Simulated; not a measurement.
# Simulated STM of Cu(111)-(2x2)-Mn surface alloy

What would an STM show on Cu(111)-(2x2)-Mn surface alloy at several biases?

Main program and level: unnamed code; plane-wave DFT, PBE-D3(BJ), built-in PAW, in the first sound run; inputs show where later runs differ.

This is a report of a sequence of runs, with most program output left out.

### Step 1. The starting structure

The cell holds 16 atoms: 15 Cu and 1 Mn. Its edges and angles: a = 5.105 Å, b = 5.105 Å, c = 23.665 Å, α = 90.0°, β = 90.0°, γ = 60.0°. Vacuum lies along c.

As a file:

```cif
data_structure
_symmetry_space_group_name_H-M 'P 1'
_symmetry_Int_Tables_number 1
_cell_length_a 5.1053
_cell_length_b 5.1053
_cell_length_c 23.6647
_cell_angle_alpha 90.000
_cell_angle_beta 90.000
_cell_angle_gamma 60.000
_cell_volume 534.17
loop_
_atom_site_label
_atom_site_type_symbol
_atom_site_fract_x
_atom_site_fract_y
_atom_site_fract_z
_atom_site_occupancy
Cu1 Cu 0.00000 0.00000 0.35918 1
Cu2 Cu 0.00000 0.50000 0.35918 1
Cu3 Cu 0.50000 0.00000 0.35918 1
Cu4 Cu 0.50000 0.50000 0.35918 1
Cu5 Cu 0.16667 0.16667 0.44726 1
Cu6 Cu 0.16667 0.66667 0.44726 1
Cu7 Cu 0.66667 0.16667 0.44726 1
Cu8 Cu 0.66667 0.66667 0.44726 1
Cu9 Cu 0.33333 0.33333 0.53533 1
Cu10 Cu 0.33333 0.83333 0.53533 1
Cu11 Cu 0.83333 0.33333 0.53533 1
Cu12 Cu 0.83333 0.83333 0.53533 1
Cu13 Cu 0.00000 0.00000 0.62341 1
Cu14 Cu 0.00000 0.50000 0.62341 1
Cu15 Cu 0.50000 0.00000 0.62341 1
Mn16 Mn 0.50000 0.50000 0.64082 1
```

### Step 2. Relaxation

The structure is relaxed first, because levels and dipoles at a surface follow the positions of the outer atoms.

input.yaml reads:

```yaml
crystal:
  lattice:
    - [5.1053109602, 0.0, 0.0]
    - [2.5526554801, 4.4213289857, 0.0]
    - [0.0, 0.0, 23.6647034153]
  atoms:
    - { symbol: Cu, position: [0.0, 0.0, 0.3591847255] }
    - { symbol: Cu, position: [0.0, 0.5, 0.3591847255] }
    - { symbol: Cu, position: [0.5, 0.0, 0.3591847255] }
    - { symbol: Cu, position: [0.5, 0.5, 0.3591847255] }
    - { symbol: Cu, position: [0.16666667, 0.16666667, 0.4472582769] }
    - { symbol: Cu, position: [0.16666667, 0.66666667, 0.4472582769] }
    - { symbol: Cu, position: [0.66666667, 0.16666667, 0.4472582769] }
    - { symbol: Cu, position: [0.66666667, 0.66666667, 0.4472582769] }
    - { symbol: Cu, position: [0.33333333, 0.33333333, 0.5353318282] }
    - { symbol: Cu, position: [0.33333333, 0.83333333, 0.5353318282] }
    - { symbol: Cu, position: [0.83333333, 0.33333333, 0.5353318282] }
    - { symbol: Cu, position: [0.83333333, 0.83333333, 0.5353318282] }
    - { symbol: Cu, position: [0.0, 0.0, 0.6234053796] }
    - { symbol: Cu, position: [0.0, 0.5, 0.6234053796] }
    - { symbol: Cu, position: [0.5, 0.0, 0.6234053796] }
    - { symbol: Mn, position: [0.5, 0.5, 0.6408152745], spin: 3.5 }
magnetization:
  spin_polarized: true
kpoints:
  mp_grid: { grid: [6, 6, 1] }
hamiltonian:
  xc: pbe
  dispersion: d3bj
scf:
  occupations: { method: fermi_dirac, width: 0.1 }
  convergence: { dr2_threshold: 1.0e-08 }
efield:
  axis: 3
  dipole_correction: true
  ramp_position: 0.97
  ramp_width: 0.06
relax:
  f_tol: 0.015
  max_steps: 90
  constraints: [{ sites: [0, 1, 2, 3, 4, 5, 6, 7] }]
output:
  write_potential: true
  write_density: true
  volumetric_format: npy
```

Command:

```
$ dft run input.yaml --threads 4 --pin off --max-ram 12288MiB --backend cpu --events-out ev --progress --plain --runs-dir out
```

Elapsed: 19 min, on 4 threads of Intel Xeon Platinum 8259CL at 2.50GHz (Skylake/Cascade Lake), shared host; peak memory 2.7 GiB.

The steps of the relaxation:

```csv
step,energy less that of the first step (eV),largest force component (eV/Å)
1,0.0000,0.6291
2,0.1345,0.3791
3,0.1808,0.4943
4,0.2054,0.1597
5,0.0046,5.4700
6,-0.0081,0.1927
7,-0.0342,2.5244
8,0.0227,0.6644
9,-0.0373,0.6511
10,-0.0414,0.6344
11,-0.0428,1.3766
12,-0.0443,0.5779
13,-0.0460,0.4693
14,0.0005,12.4188
15,-0.0463,0.4365
16,-0.0467,0.6097
17,-0.0472,0.2001
18,-0.0473,0.0712
19,-0.0473,0.0121
```

Relaxation steps 2, 3, 4, 5, 8, 14 were tried and not accepted.

The run keeps the 6 symmetry operations that it works with, so distortions that break them were not tested.

The atoms that moved most (Å):

```csv
atom,dx,dy,dz,length
Cu14,0.000,0.005,-0.102,0.102
Cu13,-0.004,-0.002,-0.102,0.102
Cu15,0.004,-0.002,-0.102,0.102
Mn16,0.000,0.000,-0.070,0.070
Cu12,0.000,0.000,-0.066,0.066
Cu9,0.009,0.005,-0.049,0.050
Cu10,0.000,-0.010,-0.049,0.050
Cu11,-0.009,0.005,-0.049,0.050
```

Final coordinates:

```cif
data_structure
_symmetry_space_group_name_H-M 'P 1'
_symmetry_Int_Tables_number 1
_cell_length_a 5.1053
_cell_length_b 5.1053
_cell_length_c 23.6647
_cell_angle_alpha 90.000
_cell_angle_beta 90.000
_cell_angle_gamma 60.000
_cell_volume 534.17
loop_
_atom_site_label
_atom_site_type_symbol
_atom_site_fract_x
_atom_site_fract_y
_atom_site_fract_z
_atom_site_occupancy
Cu1 Cu 0.00000 0.00000 0.35918 1
Cu2 Cu 0.00000 0.50000 0.35918 1
Cu3 Cu 0.50000 0.00000 0.35918 1
Cu4 Cu 0.50000 0.50000 0.35918 1
Cu5 Cu 0.16667 0.16667 0.44726 1
Cu6 Cu 0.16667 0.66667 0.44726 1
Cu7 Cu 0.66667 0.16667 0.44726 1
Cu8 Cu 0.66667 0.66667 0.44726 1
Cu9 Cu 0.33447 0.33447 0.53328 1
Cu10 Cu 0.33447 0.83107 0.53328 1
Cu11 Cu 0.83107 0.33447 0.53328 1
Cu12 Cu 0.83333 0.83333 0.53253 1
Cu13 Cu 0.99946 0.99946 0.61909 1
Cu14 Cu 0.99946 0.50107 0.61909 1
Cu15 Cu 0.50107 0.99946 0.61909 1
Mn16 Mn 0.50000 0.50000 0.63787 1
```

Numbers from this step:

* energy at zero smearing: -103279.0681 eV
* total moment: 4.331 μB
* work function, upper face: 4.413 eV
* work function, lower face: 4.759 eV
* dipole along the normal: 0.04323 e·Å
* step between the vacuum levels: -0.3466 eV

Site moment by atom:

```csv
atom,site moment (μB)
Cu1,0.00
Cu2,0.00
Cu3,0.00
Cu4,0.00
Cu5,0.01
Cu6,0.00
Cu7,0.00
Cu8,0.00
Cu9,0.01
Cu10,0.01
Cu11,0.01
Cu12,-0.01
Cu13,0.05
Cu14,0.05
Cu15,0.05
Mn16,3.92
```

The relaxation took 19 steps and lowered the energy by 0.047 eV; the largest force on the free atoms ends at 0.012 eV/Å.

The work function of the upper face is 4.41 eV.

### Step 3. Band densities for the images

This step: plane-wave DFT, PBE-D3(BJ), built-in PAW; Tersoff-Hamann images.

In the Tersoff-Hamann model the current follows the density of the states between the Fermi level and the bias, at the tip's place. That density is a faint tail, so the mesh is dense, empty bands are added and converged tightly, and narrow windows give the spectrum.

input.yaml reads:

```yaml
crystal:
  lattice:
    - [5.1053109602, 0.0, 0.0]
    - [2.5526554801, 4.4213289857, 0.0]
    - [0.0, 0.0, 23.6647034153]
  atoms:
    - { symbol: Cu, position: [0.0, 0.0, 0.3591847255] }
    - { symbol: Cu, position: [0.0, 0.5, 0.3591847255] }
    - { symbol: Cu, position: [0.5, 0.0, 0.3591847255] }
    - { symbol: Cu, position: [0.5, 0.5, 0.3591847255] }
    - { symbol: Cu, position: [0.1666666667, 0.1666666667, 0.4472582769] }
    - { symbol: Cu, position: [0.1666666667, 0.6666666667, 0.4472582769] }
    - { symbol: Cu, position: [0.6666666667, 0.1666666667, 0.4472582769] }
    - { symbol: Cu, position: [0.6666666667, 0.6666666667, 0.4472582769] }
    - { symbol: Cu, position: [0.3344665799, 0.3344665799, 0.5332809883] }
    - { symbol: Cu, position: [0.3344665799, 0.8310668401, 0.5332809883] }
    - { symbol: Cu, position: [0.8310668401, 0.3344665799, 0.5332809883] }
    - { symbol: Cu, position: [0.8333333333, 0.8333333333, 0.5325252415] }
    - { symbol: Cu, position: [-0.0005373802, -0.0005373802, 0.6190857648] }
    - { symbol: Cu, position: [-0.0005373802, 0.5010747604, 0.6190857648] }
    - { symbol: Cu, position: [0.5010747604, -0.0005373802, 0.6190857648] }
    - { symbol: Mn, position: [0.5, 0.5, 0.6378717555], spin: 3.5 }
magnetization:
  spin_polarized: true
kpoints:
  mp_grid: { grid: [12, 12, 1] }
hamiltonian:
  xc: pbe
  dispersion: d3bj
scf:
  occupations: { method: fermi_dirac, width: 0.05 }
  convergence: { dr2_threshold: 1.0e-09 }
  n_extra_bands: 31
efield:
  axis: 3
  dipole_correction: true
  ramp_position: 0.97
  ramp_width: 0.06
output:
  band_densities:
    - { e_range: [-0.3, 0] }
    - { e_range: [-1.0, 0] }
    - { e_range: [-2.0, 0] }
    - { e_range: [0, 0.3] }
    - { e_range: [0, 1.0] }
    - { e_range: [0, 2.0] }
    - { e_range: [-2.0, -1.8] }
    - { e_range: [-1.8, -1.6] }
    - { e_range: [-1.6, -1.4] }
    - { e_range: [-1.4, -1.2] }
    - { e_range: [-1.2, -1.0] }
    - { e_range: [-1.0, -0.8] }
    - { e_range: [-0.8, -0.6] }
    - { e_range: [-0.6, -0.4] }
    - { e_range: [-0.4, -0.2] }
    - { e_range: [-0.2, 0.0] }
    - { e_range: [0.0, 0.2] }
    - { e_range: [0.2, 0.4] }
    - { e_range: [0.4, 0.6] }
    - { e_range: [0.6, 0.8] }
    - { e_range: [0.8, 1.0] }
    - { e_range: [1.0, 1.2] }
    - { e_range: [1.2, 1.4] }
    - { e_range: [1.4, 1.6] }
    - { e_range: [1.6, 1.8] }
    - { e_range: [1.8, 2.0] }
  band_residual_tolerance: 0.0001
  dos: { projected: true, e_range: [-5, 4] }
  write_potential: true
  write_density: true
  volumetric_format: npy
```

Run time: 5.8 min. Hardware: 4 threads; peak memory 4.7 GiB; 21 min of CPU time.

This step gave:

```yaml
energy_at_zero_smearing: -103279.0874 eV
total_moment: 4.647 μB
work_function_upper_face: 4.446 eV
work_function_lower_face: 4.800 eV
dipole_along_the_normal: 0.04412 e·Å
decay_constant_at_minus_0p3_v: 1.143 Å⁻¹
decay_constant_at_minus_1_v: 1.163 Å⁻¹
decay_constant_at_minus_2_v: 1.194 Å⁻¹
decay_constant_at_plus_0p3_v: 1.096 Å⁻¹
decay_constant_at_plus_1_v: 1.058 Å⁻¹
decay_constant_at_plus_2_v: 0.9982 Å⁻¹
step_between_the_vacuum_levels: -0.3537 eV
```

Tip height over the top atom over a1 and a2. Constant current at the density 1.029e-03 e/Å^3, sample bias +1 V, tip polarisation 0.4 along the up spin.

Values in Å, 12 rows by 16 columns, each cell a mean:
```
2.38 2.40 2.42 2.44 2.44 2.44 2.44 2.43 2.41 2.38 2.35 2.32 2.30 2.30 2.32 2.34
2.37 2.41 2.45 2.49 2.51 2.52 2.51 2.50 2.46 2.42 2.38 2.33 2.29 2.28 2.29 2.32
2.36 2.42 2.48 2.53 2.58 2.61 2.61 2.60 2.57 2.52 2.46 2.40 2.34 2.30 2.29 2.31
2.36 2.42 2.48 2.55 2.61 2.65 2.68 2.68 2.65 2.61 2.55 2.48 2.41 2.36 2.33 2.33
2.37 2.41 2.48 2.55 2.62 2.68 2.72 2.74 2.73 2.70 2.65 2.58 2.50 2.44 2.39 2.36
2.38 2.41 2.46 2.52 2.60 2.66 2.72 2.75 2.76 2.74 2.70 2.64 2.57 2.49 2.43 2.39
2.39 2.39 2.42 2.47 2.54 2.61 2.67 2.72 2.74 2.74 2.72 2.67 2.61 2.54 2.47 2.42
2.38 2.37 2.38 2.42 2.47 2.54 2.60 2.66 2.69 2.71 2.70 2.67 2.62 2.56 2.49 2.43
2.38 2.35 2.34 2.35 2.39 2.45 2.50 2.55 2.60 2.62 2.63 2.61 2.58 2.54 2.49 2.43
2.38 2.34 2.32 2.33 2.35 2.39 2.43 2.47 2.51 2.53 2.55 2.55 2.53 2.50 2.47 2.43
2.38 2.36 2.34 2.33 2.34 2.35 2.38 2.40 2.42 2.43 2.44 2.44 2.44 2.44 2.42 2.41
2.39 2.38 2.38 2.37 2.37 2.37 2.38 2.39 2.39 2.38 2.38 2.37 2.37 2.37 2.38 2.38
```
Columns: a1 from 0 to 0.944; rows upwards: a2 from 0 to 0.944.

Tip height over the top atom over a1 and a2. Constant current at the density 2.610e-03 e/Å^3, sample bias +2 V, tip polarisation 0.4 along the up spin.

Ten even steps from '0' (2.15 Å) to '9' (2.84 Å):
```
222333332221100011
223444444322100001
133455555433100000
134566776654310000
134567787765431000
134577888877543111
234578899988754321
223567899998765322
223467899999876432
222456789999876542
212345788999887543
211234577888877543
210123456778776543
210012345667766543
210001234455555443
210000122334444332
211111112223333322
222222222222111122
```
Columns: a1 from 0 to 0.944; rows upwards: a2 from 0 to 0.944.

Tip height over the top atom over a1 and a2. Constant current at the density 6.253e-04 e/Å^3, sample bias -1 V.

Ten even steps from '0' (2.38 Å) to '9' (2.65 Å):
```
222222222222211122
233333333332211112
233444444433211111
234455665544321111
234566777665432111
234567888876543222
234567899987654322
233467899998764332
223456899999865432
222345789999875432
212234678999876432
111123467888876432
100012345677765432
100001234566665432
100000123445554432
210000122334444332
211000112233333332
222111122222222222
```
Columns: a1 from 0 to 0.944; rows upwards: a2 from 0 to 0.944.

Tip height over the top atom over a1 and a2. Constant current at the density 3.396e-05 e/Å^3, sample bias -2 V, tip polarisation 0.4 along the up spin.

Ten even steps from '_' (3.92 Å) to '@' (4.12 Å):
```
....::::::::::::::..................
..::::------------::::......____....
..::----==========----::....______..
..::--==++++****++++==--::....____..
..::--==++**######**++==--::........
..::--++**##%%%%%%%%##**++--::......
..::--==**##%%@@@@@@%%##**==--::....
..::--==++##%%@@@@@@@@%%##++==--::..
....::--++**%%@@@@@@@@@@%%**++--::..
....::--==++##%%@@@@@@@@%%##++==--::
......::--==**##%%@@@@@@%%##**==--::
..____..::--==**##%%%%%%%%##**==--::
..______..::--==++**######**++==--::
..________..::--==++++****++++==--::
..__________..::----====++====----::
..____________..::::------------::::
....__________......::::::::::::::..
....................................
```
Columns: a1 from 0 to 0.944; rows upwards: a2 from 0 to 0.944.

Density over a1 and a2. Constant height 4 Å over the top atom, sample bias +1 V, tip polarisation 0.4 along the up spin.

Ten even steps from '_' (3.76 × 1e-5 e/Å³) to '@' (6.33 × 1e-5 e/Å³):
```
......::::::::::......______________
....::::--------::::....____________
....::----======----::....__________
....::--==++++++++==--::....________
....::==++**********++==::....______
....::==++**##%%%%##**++==::....____
....::==++**%%%%@@%%%%**++==::....__
....::--++**%%@@@@@@@@%%**++--::....
....::--==**##%%@@@@@@%%##**==--::..
......::--++**%%@@@@@@@@%%**++--::..
......::--==++**%%%%@@%%%%**++==--::
........::--==++**##%%%%##**++==--::
....__....::--==++**********++==--::
....____....::----==++++++++==----::
....______....::::----======----::::
....________......::::::::::::::::..
....................................
....................................
```
Columns: a1 from 0 to 0.944; rows upwards: a2 from 0 to 0.944.

Table of local density of states 4 A over the top atom by energy, zero at the Fermi level; values in e/(Å³ eV):

```csv
energy (eV),mean over the cell,over Mn (atom 16),over Cu (atom 13)
-1.90,8.9e-6,1.4e-5,7.5e-6
-1.70,6.9e-6,8.7e-6,6.5e-6
-1.50,7.7e-6,9.5e-6,7.2e-6
-1.30,1.5e-5,1.9e-5,1.4e-5
-1.10,1.4e-5,1.6e-5,1.3e-5
-0.90,1.4e-5,1.7e-5,1.3e-5
-0.70,1.7e-5,2.1e-5,1.5e-5
-0.50,1.9e-5,2.2e-5,1.8e-5
-0.30,2.9e-5,3.4e-5,2.7e-5
-0.10,2.5e-5,3.0e-5,2.4e-5
0.10,3.9e-5,4.1e-5,3.8e-5
0.30,2.8e-5,3.6e-5,2.6e-5
0.50,4.2e-5,5.3e-5,3.8e-5
0.70,3.7e-5,4.6e-5,3.5e-5
0.90,8.0e-5,1.0e-4,7.3e-5
1.10,6.2e-5,9.1e-5,5.3e-5
1.30,1.1e-4,1.8e-4,8.9e-5
1.50,7.8e-5,1.4e-4,5.9e-5
1.70,1.3e-4,2.2e-4,9.6e-5
1.90,1.3e-4,2.4e-4,9.2e-5
```

Spin polarisation of the vacuum states at 4 A against energy, zero at the Fermi level:

```csv
energy (eV),mean over the cell,over Mn (atom 16),over Cu (atom 13)
-1.90,0.211,0.534,0.0352
-1.70,0.0806,0.426,-0.0604
-1.50,0.0344,0.329,-0.0866
-1.30,0.283,0.494,0.191
-1.10,0.00387,0.333,-0.121
-0.90,0.0496,0.236,-0.0262
-0.70,0.477,0.671,0.391
-0.50,0.111,0.354,0.0208
-0.30,0.201,0.503,0.0825
-0.10,0.372,0.746,0.220
0.10,0.275,0.681,0.136
0.30,0.422,0.860,0.226
0.50,0.434,0.647,0.336
0.70,-0.242,-0.126,-0.298
0.90,-0.206,0.0859,-0.334
1.10,-0.0412,-0.0511,-0.0438
1.30,-0.334,-0.262,-0.379
1.50,-0.204,-0.275,-0.138
1.70,-0.417,-0.490,-0.358
1.90,-0.509,-0.432,-0.568
```

States from -1 to 0 eV. Table of planar mean of the window's density by height over the top atom:

```csv
height over the top atom (Å),planar mean of the window's density (e/Å³)
1.50,0.00504
1.75,0.00307
2.00,0.00183
2.25,0.00108
2.50,6.3e-4
2.75,3.6e-4
3.00,2.1e-4
3.25,1.2e-4
3.50,6.6e-5
3.75,3.7e-5
4.00,2.1e-5
4.25,1.2e-5
4.50,6.4e-6
4.75,3.6e-6
5.00,2.0e-6
5.25,1.1e-6
5.50,6.0e-7
5.75,3.3e-7
6.00,1.8e-7
6.25,1.0e-7
6.50,5.6e-8
6.75,3.1e-8
7.00,1.7e-8
```

Projected DOS per atom over height of the atomic layer and energy from the Fermi level. Layers: Cu4 Cu4 Cu4 MnCu3 from below.

Values in states/eV, 22 rows by 4 columns, each cell a mean:
```
0.04 0.05 0.05 0.06
0.05 0.05 0.05 0.07
0.07 0.09 0.08 0.12
0.10 0.12 0.12 0.16
0.12 0.12 0.13 0.22
0.16 0.18 0.18 0.53
0.16 0.17 0.17 0.84
0.20 0.17 0.15 0.99
0.27 0.25 0.24 0.53
0.23 0.19 0.20 0.38
0.36 0.31 0.29 0.38
0.37 0.31 0.33 0.36
0.59 0.37 0.41 0.38
4.46 3.80 2.86 1.61
4.64 3.16 3.71 3.56
3.57 2.68 3.03 3.58
4.91 3.49 3.22 4.09
2.25 2.88 3.16 3.23
1.89 2.38 2.29 2.25
1.23 2.18 2.14 1.66
0.79 1.92 1.97 1.15
0.47 1.16 1.23 0.57
```
Columns: height of the atomic layer (Å) from 8.5 to 14.8; rows upwards: energy from the Fermi level (eV) from -4.97 to 3.92.

Site moment by atom:

```csv
atom,site moment (μB)
Cu1,0.01
Cu2,0.01
Cu3,0.01
Cu4,0.01
Cu5,0.01
Cu6,0.01
Cu7,0.01
Cu8,0.01
Cu9,0.02
Cu10,0.02
Cu11,0.02
Cu12,0.00
Cu13,0.07
Cu14,0.07
Cu15,0.07
Mn16,3.98
```

Spin density in the ca plane at fractional y = 0.500, with atoms of Cu and Mn within 0.2 Å of it.

Ten even steps from '0' (0.0 e/Å³) to '9' (5.9 e/Å³), each cell a mean:
```
00000000000000000000000000000000000000000000
00000000000000000000000000000000000000000000
00000000000000000000000000000000000000000000
00000000000000000000000000000000000000000000
00000000000000000000000000000000000000000000
00000000000000000000013310000000000000000000
00000000000000000000029920000000000000000000
00000000000000000000016620000000000000000000
00000000000000000000001100000000000000000000
00000000000000000000000000000000000000000000
00000000000000000000000000000000000000000000
00000000000000000000000000000000000000000000
00000000000000000000000000000000000000000000
00000000000000000000000000000000000000000000
```
Columns run along c (16.0 Å, from fractional 0.29 to 0.97 of the cell), rows up along a (5.1 Å). Atoms in or near the plane, at fractional coordinates: Cu at (0.36, 0.00), Cu at (0.36, 0.50), Cu at (0.62, 0.00), Mn at (0.64, 0.50).

Band density in the ca plane at fractional y = 0.500, with atoms of Cu and Mn within 0.2 Å of it.

Values in units of 1e-2 Å⁻³, 8 rows by 16 columns, each cell a mean:
```
0.5 4.1 1.4 0.5 0.6 0.6 0.6 2.9 2.3 0.4 0.1 0.0 0.0 0.0 0.0 0.0
0.4 0.7 0.5 0.7 0.6 0.7 0.7 0.7 0.9 0.4 0.1 0.0 0.0 0.0 0.0 0.0
0.4 0.9 0.6 0.7 0.6 0.7 0.7 0.7 1.5 0.5 0.1 0.0 0.0 0.0 0.0 0.0
0.6 7.2 2.2 0.5 0.5 0.5 0.5 1.6 9.8 0.7 0.1 0.0 0.0 0.0 0.0 0.0
0.5 4.0 1.4 0.5 0.5 0.6 0.6 1.2 6.2 0.6 0.1 0.0 0.0 0.0 0.0 0.0
0.4 0.7 0.5 0.7 0.6 0.8 0.7 0.7 1.1 0.5 0.1 0.0 0.0 0.0 0.0 0.0
0.4 0.9 0.5 0.6 0.6 0.7 0.7 0.7 0.9 0.4 0.1 0.0 0.0 0.0 0.0 0.0
0.5 7.4 2.2 0.5 0.6 0.6 0.5 5.4 3.8 0.4 0.1 0.0 0.0 0.0 0.0 0.0
```
Columns run along c (16.0 Å, from fractional 0.29 to 0.97 of the cell), rows up along a (5.1 Å). Atoms in or near the plane, at fractional coordinates: Cu at (0.36, 0.00), Cu at (0.36, 0.50), Cu at (0.62, 0.00), Mn at (0.64, 0.50).

(Continued in part 2 of 2.)

[Logs are printed without paths, hosts, clocks, repeated set-up lines and the standing remarks that a program may print on its own settings, such as how far it seeks lower states.]

[Hosts, paths, dates, database ids (printed as entryN), source tags and the programs' standing remarks are cut or masked in the printed files.]
